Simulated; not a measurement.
## HfMoN2 (HfN-MoN rocksalt ordered along 001): lattice stability ahead of a resistivity run

Question: is the lattice of HfMoN2 (HfN-MoN rocksalt ordered along 001) stable, and if so, what are its coupling constant and resistivity?

Calculated with an electronic-structure code; DFT PBE, scalar-relativistic, plane waves, PAW.

Most raw output is cut from this account.

The structure was built from a prototype and need not be the compound's stable phase.

**1. The starting structure**

The structure is tetragonal, space group P4/mmm (No. 123). Conventional cell: a = 3.101 Å, b = 3.101 Å, c = 4.385 Å, α = 90.00°, β = 90.00°, γ = 90.00°. Nearest to Hf lie 6 N at 2.19 Å. Nearest to N lie 2 Mo at 2.19 Å and 4 Hf at 2.19 Å. Nearest to Mo lie 6 N at 2.19 Å. Nearest to N lie 2 Hf at 2.19 Å and 4 Mo at 2.19 Å. Farther neighbours and most contacts between anions are not listed.

Coordinates:

```cif
data_structure
_symmetry_space_group_name_H-M 'P 1'
_symmetry_Int_Tables_number 1
_cell_length_a 3.1007
_cell_length_b 3.1007
_cell_length_c 4.3850
_cell_angle_alpha 90.000
_cell_angle_beta 90.000
_cell_angle_gamma 90.000
_cell_volume 42.16
loop_
_atom_site_label
_atom_site_type_symbol
_atom_site_fract_x
_atom_site_fract_y
_atom_site_fract_z
_atom_site_occupancy
Hf1 Hf 0.00000 0.00000 0.00000 1
N2 N 0.50000 0.50000 0.00000 1
Mo3 Mo 0.50000 0.50000 0.50000 1
N4 N 0.00000 0.00000 0.50000 1
```

**2. Rough relaxation**

The start is far from rest, so a relaxation with loose thresholds does the first part.

input.yaml reads:

```yaml
crystal:
  lattice:
    - [2.1925, 2.1925, 0.0]
    - [-2.1925, 2.1925, 0.0]
    - [0.0, 0.0, 4.385]
  atoms:
    - { symbol: Hf, position: [0.0, 0.0, 0.0] }
    - { symbol: "N", position: [0.5, 0.5, 0.0] }
    - { symbol: Mo, position: [0.5, 0.5, 0.5] }
    - { symbol: "N", position: [0.0, 0.0, 0.5] }
kpoints:
  mp_grid: { grid: [6, 6, 4] }
hamiltonian:
  xc: pbe
scf:
  occupations: { method: gaussian, width: 0.1 }
output:
  forces: true
  stress: true
  eigenvalues: true
relax:
  adjacent_minimum: "off"
  f_tol: 0.05
  max_steps: 80
  cell: { stress_tol: 0.5 }
```

On the command line:

```console
$ dft run input.yaml --threads 4 --pin off --max-ram 16384MiB --backend cpu --events-out ev --progress --plain --runs-dir out
```

Elapsed: 2.9 s, on 4 threads of Arm Neoverse V2, shared host; peak memory 0.38 GiB; 9.7 s of CPU time.

The steps of the relaxation:

```tsv
step	energy less that of the first step (eV)	largest force component (eV/Å)	pressure (GPa)	volume (Å³)
1	0.0000	0.0000	13.38	42.16
2	-0.0597	0.0000	-3.39	44.48
3	-0.0669	0.0000	-0.24	43.99
4*	-0.0741	0.0000	-0.02	43.99
```

Relaxation steps marked * repeat the geometry before them on a plane-wave basis chosen anew for their cell, so energy and pressure can jump there.

The run keeps the 16 symmetry operations that it works with, so distortions that break them were not tested.

```tsv
conventional cell, symmetrised	before	after	change
a (Å)	3.101	3.148	+1.5 %
b (Å)	3.101	3.148	+1.5 %
c (Å)	4.385	4.439	+1.2 %
volume (Å³/atom)	10.54	11.00	+4.3 %
```

The relaxed structure:

```cif
data_structure
_symmetry_space_group_name_H-M 'P 1'
_symmetry_Int_Tables_number 1
_cell_length_a 3.1479
_cell_length_b 3.1479
_cell_length_c 4.4393
_cell_angle_alpha 90.000
_cell_angle_beta 90.000
_cell_angle_gamma 90.000
_cell_volume 43.99
loop_
_atom_site_label
_atom_site_type_symbol
_atom_site_fract_x
_atom_site_fract_y
_atom_site_fract_z
_atom_site_occupancy
Hf1 Hf 0.00000 0.00000 0.00000 1
N2 N 0.50000 0.50000 0.00000 1
Mo3 Mo 0.50000 0.50000 0.50000 1
N4 N 0.00000 0.00000 0.50000 1
```

Numbers from this step:

```
pressure          : -0.02354 GPa
volume per atom   : 11.00 Å³
metallic on mesh  : yes
gap on the k-mesh : 0 eV
```

The largest force is now zero by symmetry and the largest stress component 0.28 GPa.

**3. Relaxation**

The structure is brought to rest under this functional.

input.yaml, the sections that differ from step 2:

```yaml
crystal:
  lattice:
    - [2.2259099417, 2.2259099417, 0.0]
    - [-2.2259099417, 2.2259099417, 0.0]
    - [0.0, 0.0, 4.4392677326]
  atoms:
    - { symbol: Hf, position: [0.0, 0.0, 0.0] }
    - { symbol: "N", position: [0.5, 0.5, 0.0] }
    - { symbol: Mo, position: [0.5, 0.5, 0.5] }
    - { symbol: "N", position: [0.0, 0.0, 0.5] }
kpoints:
  mp_grid: { grid: [10, 10, 8] }
relax:
  adjacent_minimum: "off"
  f_tol: 0.005
  max_steps: 80
  cell: { stress_tol: 0.05 }
# hamiltonian, scf, output: as in step 2
```

Run time: 11 s. Hardware: 4 threads; peak memory 0.46 GiB; 39 s of CPU time.

The steps of the relaxation:

```tsv
step	energy less that of the first step (eV)	largest force component (eV/Å)	pressure (GPa)	volume (Å³)
1	0.0000	0.0000	-0.11	43.99
2	-0.0036	0.0000	0.07	43.96
3	-0.0037	0.0000	-0.08	43.99
4	-0.0038	0.0000	0.05	43.97
5	-0.0037	0.0000	0.00	43.98
6	-0.0037	0.0000	0.00	43.98
```

The log counts 1 steps on a newly chosen plane-wave basis, not all of them marked here; energy and pressure can jump at such steps.

```tsv
conventional cell, symmetrised	before	after	change
a (Å)	3.148	3.138	-0.3 %
b (Å)	3.148	3.138	-0.3 %
c (Å)	4.439	4.466	+0.6 %
volume (Å³/atom)	11.00	10.99	-0.0 %
```

The relaxed structure:

```xyz
4
Lattice="2.2189 2.2189 0.0000 -2.2189 2.2189 0.0000 0.0000 0.0000 4.4661" Properties=species:S:1:pos:R:3 pbc="T T T"
Hf    0.0000    0.0000    0.0000
N     0.0000    2.2189    0.0000
Mo    0.0000    2.2189    2.2331
N     0.0000    0.0000    2.2331
```

Numbers from this step:

```yaml
pressure: -6.63e-5 GPa
volume_per_atom: 10.99 Å³
```

The largest force is now zero by symmetry and the largest stress component 0.023 GPa.

**4. Relaxing tightly for phonons**

No force is left; the cell is relaxed once more with another smearing and tight thresholds.

input.yaml reads:

```yaml
crystal:
  lattice:
    - [2.2188556392, 2.2188556392, 0.0]
    - [-2.2188556392, 2.2188556392, 0.0]
    - [0.0, 0.0, 4.4661279023]
  atoms:
    - { symbol: Hf, position: [0.0, 0.0, 0.0] }
    - { symbol: "N", position: [0.5, 0.5, 0.0] }
    - { symbol: Mo, position: [0.5, 0.5, 0.5] }
    - { symbol: "N", position: [0.0, 0.0, 0.5] }
kpoints:
  mp_grid: { grid: [8, 8, 6] }
hamiltonian:
  xc: pbe
scf:
  occupations: { method: methfessel_paxton, width: 0.2 }
output:
  forces: true
  stress: true
  eigenvalues: true
relax:
  adjacent_minimum: "off"
  f_tol: 0.001
  max_steps: 60
  cell: { stress_tol: 0.01 }
```

Run time: 5.8 s. Hardware: 4 threads; peak memory 0.42 GiB; 19 s of CPU time.

Relaxation path:

```tsv
step	energy less that of the first step (eV)	largest force component (eV/Å)	pressure (GPa)	volume (Å³)
1	0.0000	0.0000	0.23	43.98
2	0.0000	0.0000	-0.08	44.02
3	-0.0001	0.0000	0.02	44.01
4	-0.0001	0.0000	0.00	44.01
5	-0.0002	0.0000	0.00	44.01
```

The log counts 1 steps on a newly chosen plane-wave basis, not all of them marked here; energy and pressure can jump at such steps.

```tsv
conventional cell, symmetrised	before	after	change
a (Å)	3.138	3.141	+0.1 %
b (Å)	3.138	3.141	+0.1 %
c (Å)	4.466	4.462	-0.1 %
volume (Å³/atom)	10.99	11.00	+0.1 %
```

Final coordinates:

```xyz
4
Lattice="2.2208 2.2208 0.0000 -2.2208 2.2208 0.0000 0.0000 0.0000 4.4616" Properties=species:S:1:pos:R:3 pbc="T T T"
Hf    0.0000    0.0000    0.0000
N     0.0000    2.2208    0.0000
Mo    0.0000    2.2208    2.2308
N     0.0000    0.0000    2.2308
```

Numbers from this step:

- pressure: 0.003156 GPa
- volume per atom: 11.00 Å³

The largest force is now zero by symmetry and the largest stress component 0.0049 GPa, small enough for phonons.

**5. Phonons: q 2×2×2, k 6×6×4**

Before any scattering is computed, the phonons show whether the structure is a minimum.

input.yaml reads:

```yaml
crystal:
  lattice:
    - [2.2208072804, 2.2208072804, 0.0]
    - [-2.2208072804, 2.2208072804, 0.0]
    - [0.0, 0.0, 4.4616341983]
  atoms:
    - { symbol: Hf, position: [0.0, 0.0, 0.0] }
    - { symbol: "N", position: [0.5, 0.5, 0.0] }
    - { symbol: Mo, position: [0.5, 0.5, 0.5] }
    - { symbol: "N", position: [0.0, 0.0, 0.5] }
kpoints:
  mp_grid: { grid: [6, 6, 4] }
hamiltonian:
  xc: pbe
scf:
  occupations: { method: methfessel_paxton, width: 0.2 }
output:
  eigenvalues: true
phonons:
  method: dfpt
  qmesh: [2, 2, 2]
  temperatures: { t_max: 1000, t_step: 50 }
  qpath:
    path:
      - [[0.0, 0.0, 0.0], [0.0, 0.5, 0.0], [0.5, 0.5, 0.0], [0.0, 0.0, 0.0], [0.0, 0.0, 0.5], [0.0, 0.5, 0.5], [0.5, 0.5, 0.5], [0.0, 0.0, 0.5]]
      - [[0.0, 0.5, 0.0], [0.0, 0.5, 0.5]]
      - [[0.5, 0.5, 0.0], [0.5, 0.5, 0.5]]
    npoints: 10
```

Wall time 70 s (4 threads); peak memory 0.59 GiB; 4.4 min of CPU time.

This step gave:

| Property | Result |
| --- | --- |
| share of imaginary modes in the plain interpolation between solved wavevectors | 0.1145 |
| highest frequency, solved or plainly interpolated | 577.8 cm⁻¹ |

Solved on the 2×2×2 mesh alone; all other wavevectors are interpolated. The phonon branches at the labelled points (cm⁻¹):

```tsv
point	branch 1	branch 2	branch 3	branch 4	branch 9	branch 10	branch 11	branch 12
Γ	-108	0	0	0	342	460	487	487
halfway	-54	94	103	104	414	446	517	529
X	32	116	124	127	450	503	546	570
halfway	-295	-287	48	139	435	440	524	536
M	-432	-432	51	118	431	450	500	500
halfway	-219	-182	9	124	424	444	522	530
Γ	-108	0	0	0	342	460	487	487
halfway	48	48	90	99	454	481	481	512
Z	62	62	121	125	474	474	556	558
halfway	96	98	113	131	512	521	535	552
R	81	97	111	145	522	546	550	566
halfway	-296	-290	120	140	505	513	530	562
A	-434	-434	125	161	456	456	546	578
halfway	-206	-202	121	126	509	516	532	557
Z	62	62	121	125	474	474	556	558
jump to X	32	116	124	127	450	503	546	570
halfway	83	112	114	143	452	498	548	568
R	81	97	111	145	522	546	550	566
jump to M	-432	-432	51	118	431	450	500	500
halfway	-432	-432	103	149	479	479	498	508
A	-434	-434	125	161	456	456	546	578
```

Lowest modes at the softest wavevector of the mesh. The modes at q = (0.500, 0.500, 0.500) (shares of kinetic energy by element, %) (negative means imaginary):

```tsv
mode	frequency (cm⁻¹)	Hf %	N %	Mo %
1	-434.4	0	45	55
2	-434.4	0	45	55
3	125.0	100	0	0
4	160.6	97	3	0
5	160.6	97	3	0
6	164.9	0	0	100
```

Displacements in mode 2 (-434.4 cm⁻¹), the largest set to 1, in the home cell:
```
Hf1  0.00  0.00  0.00
N2   0.00  0.00  0.00
Mo3  0.03 -0.43  0.00
N4  -0.08 -1.00  0.00
```

Displacements in mode 5 (160.6 cm⁻¹), the largest set to 1, in the home cell:
```
Hf1 0.00 1.00 0.00
N2  0.00 0.59 0.00
Mo3 0.00 0.00 0.00
N4  0.00 0.00 0.00
```

Among the solved wavevectors the lowest mode, translations apart, is -434 cm⁻¹, imaginary.

**6. Phonons by linear response: q 2×2×2, k 8×8×6**

An imaginary mode on so few k-points may come from the sampling, so the phonons are repeated with another k mesh.

Edit input.yaml of step 5 so:

```diff
@@ -11,3 +11,3 @@
 kpoints:
-  mp_grid: { grid: [6, 6, 4] }
+  mp_grid: { grid: [8, 8, 6] }
 hamiltonian:
```

The mesh is denser.

It took 2.4 min on 4 threads; peak memory 0.85 GiB; 9 min of CPU time.

This step gave:

```
share of imaginary modes in the plain interpolation between solved wavevectors : 0.153
highest frequency, solved or plainly interpolated                              : 564.0 cm⁻¹
```

Solved on the 2×2×2 mesh alone; all other wavevectors are interpolated. Phonon branches along the path, in cm⁻¹:

```tsv
point	branch 1	branch 2	branch 3	branch 4	branch 9	branch 10	branch 11	branch 12
Γ	-125	-35	-35	0	366	452	472	472
halfway	-108	-77	45	88	374	436	507	512
X	-154	-31	65	107	462	466	541	552
halfway	-311	-293	23	121	410	436	520	525
M	-422	-422	35	91	420	453	498	498
halfway	-236	-218	-48	105	402	437	512	520
Γ	-125	-35	-35	0	366	452	472	472
halfway	24	24	63	76	456	461	461	500
Z	45	45	111	111	450	450	541	545
halfway	-66	89	111	117	494	506	520	539
R	-142	100	110	112	503	532	538	564
halfway	-304	-281	105	120	510	520	520	539
A	-414	-414	104	109	481	481	539	543
halfway	-218	-210	109	125	504	512	520	538
Z	45	45	111	111	450	450	541	545
jump to X	-154	-31	65	107	462	466	541	552
halfway	-148	90	94	104	441	473	540	557
R	-142	100	110	112	503	532	538	564
jump to M	-422	-422	35	91	420	453	498	498
halfway	-418	-418	85	111	482	490	490	498
A	-414	-414	104	109	481	481	539	543
```

Lowest modes at the softest wavevector of the mesh. Modes at q = (0.500, 0.500, 0.000), with each element's share of the kinetic energy (negative means imaginary):

```tsv
mode	frequency (cm⁻¹)	Hf %	N %	Mo %
1	-421.9	0	34	65
2	-421.9	0	34	65
3	34.8	94	6	0
4	90.7	0	10	90
5	156.5	97	2	1
6	156.5	97	2	1
```

Displacements in mode 1 (-421.9 cm⁻¹), the largest set to 1, in the home cell:
```
Hf1  0.00  0.03  0.00
N2   0.00  0.11  0.00
Mo3  0.00 -0.53  0.00
N4   0.00 -1.00  0.00
```

Displacements in mode 5 (156.5 cm⁻¹), the largest set to 1, in the home cell:
```
Hf1  0.81  1.00  0.00
N2  -0.45  0.56  0.00
Mo3 -0.10  0.12  0.00
N4  -0.04 -0.05  0.00
```

The modes has structure finer than the step of the table below, so its rows give means over 25 cm⁻¹, whole bins alone (the curve runs from -429 to 590 cm⁻¹). Peaks (cm⁻¹: height): Hf 102.8: 0.0367, 166.9: 0.0242; Mo -153.6: 0.00654, 128.4: 0.0261, 372.0: 0.00366; N 391.2: 0.0225, 513.0: 0.0554.

Phonopy on the run's constants, 19x19x13 mesh, Gaussian sigma 7.3 cm⁻¹. Modes against wavenumber; means over each step; values in 1/cm⁻¹/cell:

```tsv
wavenumber (cm⁻¹)	Hf	Mo	N
-400	6.4e-7	0.00190	0.00101
-375	4.5e-6	0.00225	0.00105
-350	6.8e-6	0.00260	0.00103
-325	5.3e-6	0.00255	8.6e-4
-300	1.0e-5	0.00314	9.2e-4
-275	1.0e-5	0.00324	7.6e-4
-250	1.0e-5	0.00341	6.8e-4
-225	1.7e-5	0.00442	7.1e-4
-200	2.0e-5	0.00387	4.6e-4
-175	4.4e-5	0.00587	5.4e-4
-150	9.0e-5	0.00610	3.6e-4
-125	1.6e-4	0.00488	2.7e-4
-100	4.5e-4	0.00496	3.5e-4
-75	9.1e-4	0.00374	3.3e-4
-50	0.00141	0.00223	2.8e-4
-25	0.00142	0.00202	2.1e-4
0	7.7e-4	8.4e-4	1.0e-4
25	0.00315	0.00159	3.2e-4
50	0.00643	0.00339	5.8e-4
75	0.0127	0.00538	7.8e-4
100	0.0301	0.00969	0.00107
125	0.0203	0.0220	0.00133
150	0.0191	0.00730	6.2e-4
175	0.0179	2.0e-4	1.6e-4
200	0.00181	1.8e-5	4.2e-5
225	3.9e-6	1.3e-5	6.5e-4
250	2.0e-5	3.9e-5	0.00182
275	2.9e-5	6.3e-5	0.00280
300	2.0e-5	1.0e-4	0.00336
325	5.7e-5	5.8e-4	0.00531
350	3.3e-4	0.00241	0.0136
375	3.6e-4	0.00346	0.0213
400	2.6e-4	0.00223	0.0212
425	1.4e-4	0.00116	0.0164
450	2.5e-4	0.00107	0.0172
475	5.4e-4	4.5e-4	0.0215
500	6.8e-4	2.1e-4	0.0417
525	4.3e-4	8.5e-5	0.0446
550	5.0e-5	8.2e-6	0.0128
575	3.6e-7	0	6.0e-4
```

No LO-TO term; unit eigenvectors of the mass-weighted matrix. Modes at Γ, with each element's share of the kinetic energy (negative means imaginary):

```tsv
mode	frequency (cm⁻¹)	symmetry	Hf %	N %	Mo %
1	-124.8	A2u	30	16	54
2	-35.1	Eu	30	5	65
3	-35.1	Eu	30	5	65
4	0.0	unnamed	59	9	32
5	0.0	unnamed	59	9	32
6	0.0	unnamed	59	9	32
7	258.0	Eu	3	94	3
8	258.0	Eu	3	94	3
9	365.5	A2u	9	90	0
10	452.3	A2u	2	85	14
11	471.6	Eu	8	92	0
12	471.6	Eu	8	92	0
```

Displacements in mode 1 (-124.8 cm⁻¹), the largest set to 1:
```
Hf1  0.00  0.00 -0.52
N2   0.00  0.00  1.00
Mo3  0.00  0.00  0.95
N4   0.00  0.00 -0.90
```

Displacements in mode 7 (258.0 cm⁻¹), the largest set to 1:
```
Hf1  0.00 -0.05  0.00
N2   0.00  0.09  0.00
Mo3  0.00 -0.07  0.00
N4   0.04  1.00  0.00
```

Among the solved wavevectors the lowest mode, translations apart, is -422 cm⁻¹, imaginary.

**7. Phonons: Fermi–Dirac smearing of 0.3 eV**

The phonons are repeated on the same meshes with a wide Fermi–Dirac smearing, to see whether the soft mode comes from sharp features of the Fermi surface.

Edit input.yaml of step 6 so:

```diff
@@ -15,3 +15,3 @@
 scf:
-  occupations: { method: methfessel_paxton, width: 0.2 }
+  occupations: { method: fermi_dirac, width: 0.3 }
 output:
```

It took 2.5 min on 4 threads; peak memory 0.89 GiB.

Numbers from this step:

- share of imaginary modes in the plain interpolation between solved wavevectors: 0.0748
- highest frequency, solved or plainly interpolated: 564.6 cm⁻¹

Solved on the 2×2×2 mesh alone; all other wavevectors are interpolated. The phonon branches at the labelled points (cm⁻¹):

```tsv
point	branch 1	branch 2	branch 3	branch 4	branch 9	branch 10	branch 11	branch 12
Γ	-88	0	0	0	386	453	471	471
halfway	-34	85	86	90	408	446	510	519
X	47	109	111	116	478	492	548	564
halfway	-135	-134	49	106	428	443	525	533
M	-240	-240	48	64	426	449	501	501
halfway	-104	-24	28	96	421	445	518	526
Γ	-88	0	0	0	386	453	471	471
halfway	36	36	78	78	467	467	467	498
Z	49	49	108	108	463	463	537	547
halfway	92	94	122	134	503	512	522	544
R	75	106	125	152	511	536	544	565
halfway	-122	-114	122	137	517	520	525	550
A	-228	-228	122	141	490	490	532	557
halfway	-68	46	122	130	510	519	521	546
Z	49	49	108	108	463	463	537	547
jump to X	47	109	111	116	478	492	548	564
halfway	75	109	117	137	465	488	546	564
R	75	106	125	152	511	536	544	565
jump to M	-240	-240	48	64	426	449	501	501
halfway	-234	-234	100	118	490	495	495	495
A	-228	-228	122	141	490	490	532	557
```

Lowest modes at the softest wavevector of the mesh. Modes at q = (0.500, 0.500, 0.000), with each element's share of the kinetic energy (negative means imaginary):

```tsv
mode	frequency (cm⁻¹)	Hf %	N %	Mo %
1	-240.2	0	24	76
2	-240.2	0	24	76
3	48.3	94	6	0
4	64.3	0	10	90
5	155.8	97	3	0
6	155.8	97	3	0
```

Displacements in mode 2 (-240.2 cm⁻¹), the largest set to 1, in the home cell:
```
Hf1  0.00  0.03  0.00
N2   0.00  0.10  0.00
Mo3 -0.02 -0.69  0.00
N4   0.03 -1.00  0.00
```

Displacements in mode 6 (155.8 cm⁻¹), the largest set to 1, in the home cell:
```
Hf1  0.08  1.00  0.00
N2  -0.05  0.58  0.00
Mo3 -0.01  0.10  0.00
N4   0.00 -0.03  0.00
```

Among the solved wavevectors the lowest mode, translations apart, is -240 cm⁻¹, imaginary.

Between step 6 and this run (occupations Fermi-Dirac and smearing width 0.3 eV) the value for the lowest on path moves from -422 cm⁻¹ to -240 cm⁻¹.

**8. Summary of results**

```yaml
phonon_run_of_the_rows_without_a_label_of_their_own: PBE, q 2×2×2, k 8×8×6
softest_mode_on_the_q_mesh: -422 cm⁻¹ at q = (0.5, 0.5, 0)
highest_frequency_solved_or_plainly_interpolated: 564 cm⁻¹
```

What this shows: The lattice is dynamically unstable at this level: a mode at q = (0.5, 0.5, 0) is imaginary, 422i cm⁻¹, so no harmonic coupling constant or resistivity is defined for this structure. These meshes are coarse, and single modes of a metal can move by tens of cm⁻¹ with the k mesh. Spin–orbit coupling, left out here, matters for Hf. The phonon runs are not spin-polarised. The structure was built by hand as an ordered model, and its stability against other phases was not tested.

[Logs are printed without paths, hosts, clocks, repeated set-up lines and the standing remarks that a program may print on its own settings, such as how far it seeks lower states.]

[Hosts, paths, dates, database ids (printed as entryN), source tags and the programs' standing remarks are cut or masked in the printed files.]
